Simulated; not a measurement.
**Slab bands of 3 layers of Bi on Au(111)**

Wanted: the bands of 3 layers of Bi on Au(111), and its levels against the vacuum.

Program: an electronic-structure code. Level of theory: plane-wave DFT, PBE, built-in PAW, in the first sound run; inputs show where later runs differ. Results are calculated unless marked as measured.

## 1. The structure

The cell holds 11 atoms: 8 Au and 3 Bi. Its edges and angles: a = 2.885 Å, b = 2.885 Å, c = 41.556 Å, α = 90.0°, β = 90.0°, γ = 60.0°. Vacuum lies along c.

## 2. Relaxing the slab

The structure is relaxed first, because levels and dipoles at a surface follow the positions of the outer atoms.

The input, input.yaml:

```yaml
crystal:
  lattice:
    - [2.8849956672, 0.0, 0.0]
    - [1.4424978336, 2.4984795376, 0.0]
    - [0.0, 0.0, 41.5558909829]
  atoms:
    - { symbol: Au, position: [0.6666666667, 0.6666666667, 0.216575792] }
    - { symbol: Au, position: [0.0, 0.0, 0.2732606336] }
    - { symbol: Au, position: [0.3333333333, 0.3333333333, 0.3299454752] }
    - { symbol: Au, position: [0.6666666667, 0.6666666667, 0.3866303168] }
    - { symbol: Au, position: [0.0, 0.0, 0.4433151584] }
    - { symbol: Au, position: [0.3333333333, 0.3333333333, 0.5] }
    - { symbol: Au, position: [0.6666666667, 0.6666666667, 0.5566848416] }
    - { symbol: Au, position: [0.0, 0.0, 0.6133696832] }
    - { symbol: Bi, position: [0.3333333333, 0.3333333333, 0.6700545248] }
    - { symbol: Bi, position: [0.6666666667, 0.6666666667, 0.7267393664] }
    - { symbol: Bi, position: [0.0, 0.0, 0.783424208] }
kpoints:
  mp_grid: { grid: [18, 18, 1] }
hamiltonian:
  xc: pbe
scf:
  occupations: { method: fermi_dirac, width: 0.1 }
  convergence: { dr2_threshold: 1.0e-08 }
efield:
  axis: 3
  dipole_correction: true
  ramp_position: 0.97
  ramp_width: 0.06
relax:
  f_tol: 0.01
  max_steps: 60
  constraints: [{ sites: [2, 3, 4, 5] }]
output:
  write_potential: true
  write_density: true
  volumetric_format: npy
```

The run is started by

```console
> dft run input.yaml --threads 4 --pin off --max-ram 12288MiB --backend cpu --events-out ev --progress --plain --runs-dir out
```

Numbers of over 12 decimals in the logs are rounded to 6 here.

Output:

```text
Engine: dft, x86_64-unknown-linux-gnu
Pseudopotentials: kind: paw
Pseudopotential: Au, paw, valence charge 19, recommended cutoff 420 eV (normal), Au.paw
Pseudopotential: Bi, paw, valence charge 15, recommended cutoff 420 eV (normal), Bi.paw
Functional definition: PBE
  parameter kappa = 0.804
  parameter beta = 0.066725
  exchange = pbe_x(kappa = kappa, mu = beta*pi^2/3)
  correlation = pbe_c(beta = beta)
Crystal: 11 atoms, lattice volume = 299.539 Å³
Basis set: ecut = 420 eV, 5851 PW (Γ), exchange–correlation on 40×40×576 points (8 copies of the dense FFT grid, shifted against one another)
Bands: 119, of which v1, the nominal top of the filled ones, is band 99 counted from 1 (98 counted from 0)
Symmetry: 6 space group operations
Space group: P3m1 (ITA 156), of the structure as read, at distance tolerance 6.7e-5 Å
k-points: 37 of 324 (time reversal used)
Non-local potential: Au, projectors of the file, l = 0: 3, l = 1: 2, l = 2: 2, l = 3: 1
Non-local potential: Bi, projectors of the file, l = 0: 2, l = 1: 2, l = 2: 2, l = 3: 2
PAW form: soft (Blöchl's): semilocal exchange-correlation on the pseudo side does not see the compensation charge
PAW one-centre angular grid: Au, 590 points (default); XC on 64 Gauss nodes
PAW one-centre angular grid: Bi, 590 points (default); XC on 64 Gauss nodes
Initial density: superposition of atomic densities (neutral atoms: chi_scale 0, normalization atom), corrected by the library's trained network
Initial wavefunctions: pseudopotential atomic-orbital guess
Functional: x = pbe(κ = 0.804, μ = 0.219515), c = pbe(β = 0.066725)
SCF iter   1: F=—  HF=-142374.968607 eV  |F-HF|=—  |Δ(HF+E_count)|=         —  Δρ=1.06e-2  dr2=6.21e1  ethr=1.77e-3  p=-0.017 e·Å  D=-1.01e-2 V/Å  ΔV_dip=0.42 eV  dr2_dipole=7.42e1  V_vac-E_F(+/−)=4.48/4.05 eV  ⟨swp⟩=9.2  Hψ=20935  notcnv=0  defer=229
efield: sawtooth ramp at fractional position 0.9700 (set: `efield.ramp_position`, or a place that a band, a saddle search or an elastic batch's reference lends), width 0.0600; the density the first Hamiltonian is built on has a dipole p = -0.017 e·Å; the dipole correction subtracts the counter field D = -1.01e-2 V/Å, which shifts the + side's vacuum level by +0.42 eV against the − side's; the planar-averaged density in the ramp window peaks in size at 2.8e-5 e/Å³
preconditioner: auto → LDOS  [metal: Δε(μ)=0.009 eV  Ē_g=14.062 eV  σ=0.100 eV  W_gap=0.02  n_scr=62 (ndim 8)  ℏωp=24.7 eV  f_vac=0.353  D(μ)=3.42/eV (n_scr^D=18)  β→1.0]
SCF iter   2: F=—  HF=-142374.348507 eV  |F-HF|=—  |Δ(HF+E_count)|=   6.20e-1  Δρ=3.25e-3  dr2=6.19e-1  ethr=1.77e-3  p=0.067 e·Å  D=4.07e-2 V/Å  ΔV_dip=-1.69 eV  dr2_dipole=4.85e-1  V_vac-E_F(+/−)=3.37/5.06 eV  ⟨swp⟩=2.2  Hψ=5394  notcnv=0  defer=318
SCF iter   3: F=—  HF=-142374.335211 eV  |F-HF|=—  |Δ(HF+E_count)|=   1.33e-2  Δρ=1.15e-3  dr2=7.96e-2  ethr=3.14e-4  p=0.068 e·Å  D=4.11e-2 V/Å  ΔV_dip=-1.71 eV  dr2_dipole=7.18e-2  V_vac-E_F(+/−)=3.38/5.09 eV  ⟨swp⟩=2.0  Hψ=4945  notcnv=0  defer=317
SCF iter   4: F=—  HF=-142374.333932 eV  |F-HF|=—  |Δ(HF+E_count)|=   1.28e-3  Δρ=2.59e-4  dr2=2.56e-3  ethr=4.04e-5  p=0.069 e·Å  D=4.18e-2 V/Å  ΔV_dip=-1.74 eV  dr2_dipole=2.28e-3  V_vac-E_F(+/−)=3.39/5.13 eV  ⟨swp⟩=1.8  Hψ=4389  notcnv=0  defer=321
SCF iter   5: F=—  HF=-142374.333999 eV  |F-HF|=—  |Δ(HF+E_count)|=   6.72e-5  Δρ=1.01e-4  dr2=8.22e-5  ethr=1.30e-6  p=0.070 e·Å  D=4.22e-2 V/Å  ΔV_dip=-1.75 eV  dr2_dipole=2.58e-6  V_vac-E_F(+/−)=3.39/5.14 eV  ⟨swp⟩=2.5  Hψ=6544  notcnv=0  defer=321
SCF iter   6: F=—  HF=-142374.333993 eV  |F-HF|=—  |Δ(HF+E_count)|=   6.60e-6  Δρ=3.65e-5  dr2=2.73e-5  ethr=4.17e-8  p=0.070 e·Å  D=4.23e-2 V/Å  ΔV_dip=-1.76 eV  dr2_dipole=1.60e-5  V_vac-E_F(+/−)=3.39/5.15 eV  ⟨swp⟩=3.1  Hψ=8247  notcnv=0  defer=321
SCF iter   7: F=—  HF=-142374.333993 eV  |F-HF|=—  |Δ(HF+E_count)|=   4.81e-8  Δρ=1.59e-5  dr2=2.18e-6  ethr=1.39e-8  p=0.070 e·Å  D=4.23e-2 V/Å  ΔV_dip=-1.76 eV  dr2_dipole=6.92e-8  V_vac-E_F(+/−)=3.39/5.15 eV  ⟨swp⟩=2.2  Hψ=5910  notcnv=0  defer=321
SCF iter   8: F=—  HF=-142374.334407 eV  |F-HF|=—  |Δ(HF+E_count)|=   4.14e-4  Δρ=4.05e-6  dr2=6.25e-7  ethr=1.11e-9  p=0.070 e·Å  D=4.24e-2 V/Å  ΔV_dip=-1.76 eV  dr2_dipole=7.07e-7  V_vac-E_F(+/−)=3.39/5.15 eV  ⟨swp⟩=2.5  Hψ=7148  notcnv=0  defer=321
SCF iter   9: F=—  HF=-142374.334407 eV  |F-HF|=—  |Δ(HF+E_count)|=   4.84e-8  Δρ=1.57e-6  dr2=2.36e-8  ethr=3.17e-10  p=0.070 e·Å  D=4.24e-2 V/Å  ΔV_dip=-1.76 eV  dr2_dipole=5.64e-10  V_vac-E_F(+/−)=3.39/5.15 eV  ⟨swp⟩=1.6  Hψ=4780  notcnv=0  defer=321
SCF iter  10: F=-142374.334407 eV  HF=-142374.334407 eV  |F-HF|=2.33e-9  |Δ(HF+E_count)|=   1.66e-8  Δρ=5.14e-7  dr2=1.76e-9  ethr=5.08e-12  p=0.070 e·Å  D=4.24e-2 V/Å  ΔV_dip=-1.76 eV  dr2_dipole=4.76e-10  V_vac-E_F(+/−)=3.39/5.15 eV  ⟨swp⟩=11.8  Hψ=35156  notcnv=0
SCF 1 converged in 10 iterations: F = -142374.334407 eV  dr2 = 1.76e-9
  greatest PAW one-centre occupation: 1.000 electrons in one spin orbital (limit 2), on the Au atom at site 2 (counted from 0), in its partial waves of l = 0
relax step   1: F+E_penalty+E_count = -142374.33440678 eV  Δ(F+E_penalty+E_count) = +0.000e0 eV  max|allowed force component| = 5.994e0 eV/Å  Δτ_max = 0.0000 Å  (10 SCF iters, accepted)
Initial density: handed on by an earlier stage of this run
Initial wavefunctions: those handed on with the density
iter 1 solved again at ethr=8.05e-5 eV; its pass at ethr=3.10e-3 eV (dr2=1.59e-1 eV) is discarded
SCF iter   1: F=—  HF=-142375.790380 eV  |F-HF|=—  |Δ(HF+E_count)|=         —  Δρ=3.05e-3  dr2=1.64e-1  ethr=8.05e-5  p=0.070 e·Å  D=4.24e-2 V/Å  ΔV_dip=-1.76 eV  dr2_dipole=4.63e-3  V_vac-E_F(+/−)=3.39/5.15 eV  ⟨swp⟩=2.6  Hψ=19222  notcnv=0  defer=308
efield: sawtooth ramp at fractional position 0.9700 (set: `efield.ramp_position`, or a place that a band, a saddle search or an elastic batch's reference lends), width 0.0600; the density the first Hamiltonian is built on has a dipole p = 0.070 e·Å; the dipole correction subtracts the counter field D = 4.24e-2 V/Å, which shifts the + side's vacuum level by -1.76 eV against the − side's; the planar-averaged density in the ramp window peaks in size at 8.6e-6 e/Å³
preconditioner: auto → LDOS  [metal: Δε(μ)=0.030 eV  Ē_g=13.988 eV  σ=0.100 eV  W_gap=0.07  n_scr=62 (ndim 8)  ℏωp=24.7 eV  f_vac=0.348  D(μ)=4.12/eV (n_scr^D=20)  β→1.0]
SCF iter   2: F=—  HF=-142375.785381 eV  |F-HF|=—  |Δ(HF+E_count)|=   5.00e-3  Δρ=1.47e-3  dr2=2.36e-2  ethr=8.05e-5  p=0.067 e·Å  D=4.06e-2 V/Å  ΔV_dip=-1.69 eV  dr2_dipole=2.08e-4  V_vac-E_F(+/−)=3.47/5.15 eV  ⟨swp⟩=2.0  Hψ=6410  notcnv=0  defer=308
[...]
efield: sawtooth ramp at fractional position 0.9700 (set: `efield.ramp_position`, or a place that a band, a saddle search or an elastic batch's reference lends), width 0.0600; the density the first Hamiltonian is built on has a dipole p = 0.052 e·Å; the dipole correction subtracts the counter field D = 3.13e-2 V/Å, which shifts the + side's vacuum level by -1.30 eV against the − side's; the planar-averaged density in the ramp window peaks in size at 2.9e-4 e/Å³
preconditioner: auto → LDOS  [metal: Δε(μ)=0.061 eV  Ē_g=13.559 eV  σ=0.100 eV  W_gap=0.15  n_scr=62 (ndim 8)  ℏωp=24.7 eV  f_vac=0.266  D(μ)=3.98/eV (n_scr^D=20)  β→1.0]
SCF iter   2: F=—  HF=-142379.382228 eV  |F-HF|=—  |Δ(HF+E_count)|=   6.60e-4  Δρ=3.65e-4  dr2=8.89e-4  ethr=4.24e-6  p=0.052 e·Å  D=3.14e-2 V/Å  ΔV_dip=-1.31 eV  dr2_dipole=3.10e-10  V_vac-E_F(+/−)=3.94/5.25 eV  ⟨swp⟩=2.1  Hψ=7490  notcnv=0  defer=287
SCF iter   3: F=—  HF=-142379.382267 eV  |F-HF|=—  |Δ(HF+E_count)|=   3.84e-5  Δρ=3.10e-4  dr2=7.78e-4  ethr=4.51e-7  p=0.052 e·Å  D=3.14e-2 V/Å  ΔV_dip=-1.30 eV  dr2_dipole=6.23e-5  V_vac-E_F(+/−)=3.94/5.25 eV  ⟨swp⟩=2.9  Hψ=7677  notcnv=0  defer=287
SCF iter   4: F=—  HF=-142379.382135 eV  |F-HF|=—  |Δ(HF+E_count)|=   1.31e-4  Δρ=9.70e-5  dr2=5.30e-5  ethr=3.95e-7  p=0.052 e·Å  D=3.14e-2 V/Å  ΔV_dip=-1.30 eV  dr2_dipole=3.16e-6  V_vac-E_F(+/−)=3.94/5.25 eV  ⟨swp⟩=2.0  Hψ=5800  notcnv=0  defer=287
SCF iter   5: F=—  HF=-142379.382102 eV  |F-HF|=—  |Δ(HF+E_count)|=   3.30e-5  Δρ=4.04e-5  dr2=1.52e-5  ethr=2.69e-8  p=0.052 e·Å  D=3.14e-2 V/Å  ΔV_dip=-1.30 eV  dr2_dipole=2.09e-7  V_vac-E_F(+/−)=3.94/5.25 eV  ⟨swp⟩=2.4  Hψ=6906  notcnv=0  defer=287
SCF iter   6: F=—  HF=-142379.382498 eV  |F-HF|=—  |Δ(HF+E_count)|=   3.96e-4  Δρ=9.10e-6  dr2=5.35e-7  ethr=7.70e-9  p=0.052 e·Å  D=3.14e-2 V/Å  ΔV_dip=-1.30 eV  dr2_dipole=3.49e-8  V_vac-E_F(+/−)=3.94/5.25 eV  ⟨swp⟩=2.0  Hψ=6571  notcnv=0  defer=287
SCF iter   7: F=—  HF=-142379.382498 eV  |F-HF|=—  |Δ(HF+E_count)|=   2.96e-8  Δρ=3.32e-6  dr2=6.90e-8  ethr=2.72e-10  p=0.052 e·Å  D=3.14e-2 V/Å  ΔV_dip=-1.30 eV  dr2_dipole=1.85e-9  V_vac-E_F(+/−)=3.94/5.25 eV  ⟨swp⟩=2.9  Hψ=7541  notcnv=0  defer=287
SCF iter   8: F=-142379.382498 eV  HF=-142379.382498 eV  |F-HF|=1.43e-9  |Δ(HF+E_count)|=   8.64e-9  Δρ=9.25e-7  dr2=5.01e-9  ethr=5.08e-12  p=0.052 e·Å  D=3.14e-2 V/Å  ΔV_dip=-1.30 eV  dr2_dipole=3.08e-10  V_vac-E_F(+/−)=3.94/5.25 eV  ⟨swp⟩=11.2  Hψ=33288  notcnv=0
WARN: efield: at this solve's end the planar-averaged density reaches 4.26e-4 e/Å³ inside the ramp window [0.9459, 0.0541] (bound 1e-5 e/Å³), and -1.07e-5 e/Å³ on another of its planes; the window's nearer edge stands 3.40 Å from this solve's nearest atom along the axis. Its work functions, free energy, forces, stress, dipole, levels and responses can be off, and this figure does not tell by how much. The cell may have no vacuum along `efield.axis`. A short vacuum, a low `basis.ecutwfc` or `basis.ecutrho_ratio` and negative occupations (`scf.occupations.method`) can put density there. See the manual's quickstart, § The vacuum guard
SCF 21 converged in 8 iterations: F = -142379.382498 eV  dr2 = 5.01e-9
relax step  21: F+E_penalty+E_count = -142379.38249826 eV  Δ(F+E_penalty+E_count) = -4.815e-4 eV  max|allowed force component| = 8.987e-3 eV/Å  Δτ_max = 0.0213 Å  (8 SCF iters, accepted)
NSCF: frozen V_eff on 37 k-points
the band table was solved once a step of the walk had ended and its energy, with any forces and stress, was formed, with the checks that follow a solve (22040 applications of the Hamiltonian). They found nothing against the state; the energy, forces and stress were not computed again (output.eigenvalues in the input reference)
WARN: The output density's exchange-correlation potential varies sharply where the density is thin. Do not read a vacuum level from v_tot or v_xc, or from such a field of the output density. On a cell that repeats whose density bears no net charge and no dipole along the vacuum's axis use v_es (v_loc + v_h of the components); under efield.dipole_correction with no amplitude use v_es + v_field, which holds any externa [...]
SCF converged after 8 iterations
Free energy (F): -142379.382498 eV
Harris-Foulkes:  -142379.382498 eV  (|F-HF|=1.43e-9)
Internal energy: -142379.249100 eV  (E = F + TS)
E sigma→0 (E₀):  -142379.315799 eV
Entropy (-TS):   -0.133398 eV (-12.127 meV/atom)
Fermi energy:    11.900963 eV
Dipole field:    D = 0.031360 V/Å  (p = 0.051912 e·Å, saw-weighted, corrected)
Work function:   Φ+ = 3.9407 eV (in doubt: plateau slope 4.2e-2 eV/Å)   Φ− = 5.2489 eV
Levels:          The Fermi level and band energies are counted from a zero that moves with the ramp; work functions are not
Vacuum region:   at the solve's end the planar-averaged density reaches 4.26e-4 e/Å³ inside the ramp window [0.9459, 0.0541] (bound 1e-5 e/Å³), and -1.07e-5 e/Å³ on another of its planes
--- Per-component energies (eV) ---
  E_band       = -3228.144063
  E_kinetic    = 5763.962759
  E_local      = -408202.894336  (includes V_loc(G=0)·N_el)
  E_nonlocal   = 2275.747307
  E_hartree    = 201663.774767
  E_xc         = -2285.592170
  E_vxc        = -2644.812108  (∫ρ·V_xc dr)
  E_paw        = -109642.590176  (= ΣΔE_a)
  E_vpaw       = -3748.388659  (= ΣTr[D̂ρ^β])
  E_aug_tail   = 0.010282  (compensation charges beyond the density's cutoff)
  E_efield     = 0.000814  (sawtooth field / dipole correction)
  E_vefield    = 0.683065  (∫n·V_field dr)
  E_ewald      = 168048.331654
  E_smearing   = -0.133398  (= −TS)
  E_closure    = -0.000000  (closes the sum)
  Σ components = -142379.382498   (vs F -142379.382498, Δ=0.00e0)
--- Forces (eV/Å), atoms counted from 1 ---
  atom   1  Au    -0.00000000     0.00000000    -0.00126132
  atom   2  Au    -0.00000000     0.00000000     0.00115310
  atom   3  Au    -0.00000000    -0.00000000    -0.38383454
  atom   4  Au    -0.00000000     0.00000000    -0.00805064
  atom   5  Au    -0.00000000     0.00000000    -0.00191477
  atom   6  Au     0.00000000    -0.00000000     0.40107633
  atom   7  Au     0.00000000    -0.00000000    -0.00898724
  atom   8  Au    -0.00000000     0.00000000     0.00365005
  atom   9  Bi    -0.00000000     0.00000000    -0.00317993
  atom  10  Bi     0.00000000     0.00000000    -0.00001985
  atom  11  Bi     0.00000000     0.00000000     0.00133313
  max |Σ_I F_I| component: 3.57e-5 eV/Å
--- Band table (eV; the first three rows and the last of 37) ---
  k-point 0: bands = [... 95 lower, 9.7574, 9.7574, 9.8561, 9.8982, 9.8982, 11.4698, 12.7004, 14.7496, ... 16 higher]
  k-point 1: bands = [... 95 lower, 9.6473, 9.7595, 9.8505, 9.9013, 10.4952, 11.7534, 12.8254, 14.8181, ... 16 higher]
  k-point 2: bands = [... 95 lower, 9.7384, 9.7640, 9.9103, 10.3027, 11.1149, 12.3397, 13.2141, 15.0220, ... 16 higher]
  k-point 36: bands = [... 95 lower, 9.7932, 13.3189, 13.3410, 13.5694, 14.4737, 14.5396, 14.5577, 14.6864, ... 16 higher]
--- Relaxed structure (21 steps of the walk, 20 accepted, 0 SCFs on fresh bases) ---
  F+E_penalty+E_count = -142379.38249826 eV   max|allowed force component| = 8.987e-3 eV/Å
  atoms:
    - { symbol: Au, position: [0.666667, 0.666667, 0.210626] }
    - { symbol: Au, position: [-5.144147253240046e-18, 0, 0.270848] }
    - { symbol: Au, position: [0.333333, 0.333333, 0.329945] }
    - { symbol: Au, position: [0.666667, 0.666667, 0.386630] }
    - { symbol: Au, position: [0.0, 0.0, 0.443315] }
    - { symbol: Au, position: [0.333333, 0.333333, 0.5] }
    - { symbol: Au, position: [0.666667, 0.666667, 0.559271] }
    - { symbol: Au, position: [1.2627344523930622e-17, 0, 0.619292] }
    - { symbol: Bi, position: [0.333333, 0.333333, 0.687768] }
    - { symbol: Bi, position: [0.666667, 0.666667, 0.774647] }
    - { symbol: Bi, position: [1.721283028813182e-16, 0, 0.864151] }
```

The job ended after 17 min (4 threads of Intel Xeon Platinum 8259CL at 2.50GHz (Skylake/Cascade Lake), shared host; peak memory 1.6 GiB).

The steps of the relaxation:

| step | energy less that of the first step (eV) | largest force component (eV/Å) |
| --- | --- | --- |
| 1 | 0.0000 | 5.9942 |
| 2 | -1.4476 | 3.7214 |
| 3 | -2.3602 | 2.7539 |
| 4 | -2.9925 | 2.0053 |
| 5 | -3.4298 | 1.4582 |
| 6 | -3.7447 | 1.1055 |
| 7 | -4.0185 | 0.9453 |
| 8 | -4.2474 | 0.7863 |
| 9 | -4.4241 | 0.5902 |
| 10 | -4.5739 | 0.4512 |
| 11 | -4.7039 | 0.3462 |
| 12 | -4.8089 | 0.2648 |
| 13 | -4.8945 | 0.2112 |
| 14 | -4.9574 | 0.1509 |
| 15 | -5.0005 | 0.1075 |
| 16 | -5.0288 | 0.0603 |
| 17 | -5.0438 | 0.0289 |
| 18 | -5.0476 | 0.0092 |
| 19 | -5.0476 | 0.0281 |
| 20 | -5.0446 | 0.0401 |
| 21 | -5.0481 | 0.0090 |

Relaxation step 20 was tried and not accepted.

The run keeps the 6 symmetry operations that it works with, so distortions that break them were not tested.

The atoms that moved most (Å):

| atom | dx | dy | dz | length |
| --- | --- | --- | --- | --- |
| Bi11 | 0.000 | 0.000 | 3.355 | 3.355 |
| Bi10 | 0.000 | 0.000 | 1.991 | 1.991 |
| Bi9 | 0.000 | 0.000 | 0.736 | 0.736 |
| Au1 | 0.000 | 0.000 | -0.247 | 0.247 |
| Au8 | 0.000 | 0.000 | 0.246 | 0.246 |
| Au7 | 0.000 | 0.000 | 0.107 | 0.107 |
| Au2 | 0.000 | 0.000 | -0.100 | 0.100 |

The relaxed structure:

```cif
data_structure
_symmetry_space_group_name_H-M 'P 1'
_symmetry_Int_Tables_number 1
_cell_length_a 2.8850
_cell_length_b 2.8850
_cell_length_c 41.5559
_cell_angle_alpha 90.000
_cell_angle_beta 90.000
_cell_angle_gamma 60.000
_cell_volume 299.54
loop_
_atom_site_label
_atom_site_type_symbol
_atom_site_fract_x
_atom_site_fract_y
_atom_site_fract_z
_atom_site_occupancy
Au1 Au 0.66667 0.66667 0.21063 1
Au2 Au 0.00000 0.00000 0.27085 1
Au3 Au 0.33333 0.33333 0.32995 1
Au4 Au 0.66667 0.66667 0.38663 1
Au5 Au 0.00000 0.00000 0.44332 1
Au6 Au 0.33333 0.33333 0.50000 1
Au7 Au 0.66667 0.66667 0.55927 1
Au8 Au 0.00000 0.00000 0.61929 1
Bi9 Bi 0.33333 0.33333 0.68777 1
Bi10 Bi 0.66667 0.66667 0.77465 1
Bi11 Bi 0.00000 0.00000 0.86415 1
```

Numbers from this step:

* energy at zero smearing: -142379.3158 eV
* work function, upper face: 3.941 eV
* work function, lower face: 5.249 eV
* dipole along the normal: 0.05191 e·Å
* step between the vacuum levels: -1.308 eV

The relaxation took 21 steps and lowered the energy by 5.0 eV; the largest force on the free atoms ends at 0.0090 eV/Å.

The work function of the upper face is 3.94 eV. The program marks this work function as in doubt.

(Continued in part 2 of 3.)

[Logs are printed without paths, hosts, clocks, repeated set-up lines and the standing remarks that a program may print on its own settings, such as how far it seeks lower states.]

[Hosts, paths, dates, database ids (printed as entryN), source tags and the programs' standing remarks are cut or masked in the printed files.]

[Maps of the electrostatic potential energy from the program leave out the sawtooth potential of an applied field or a dipole correction, so their vacuum need not be flat; planar profiles and work functions include it.]
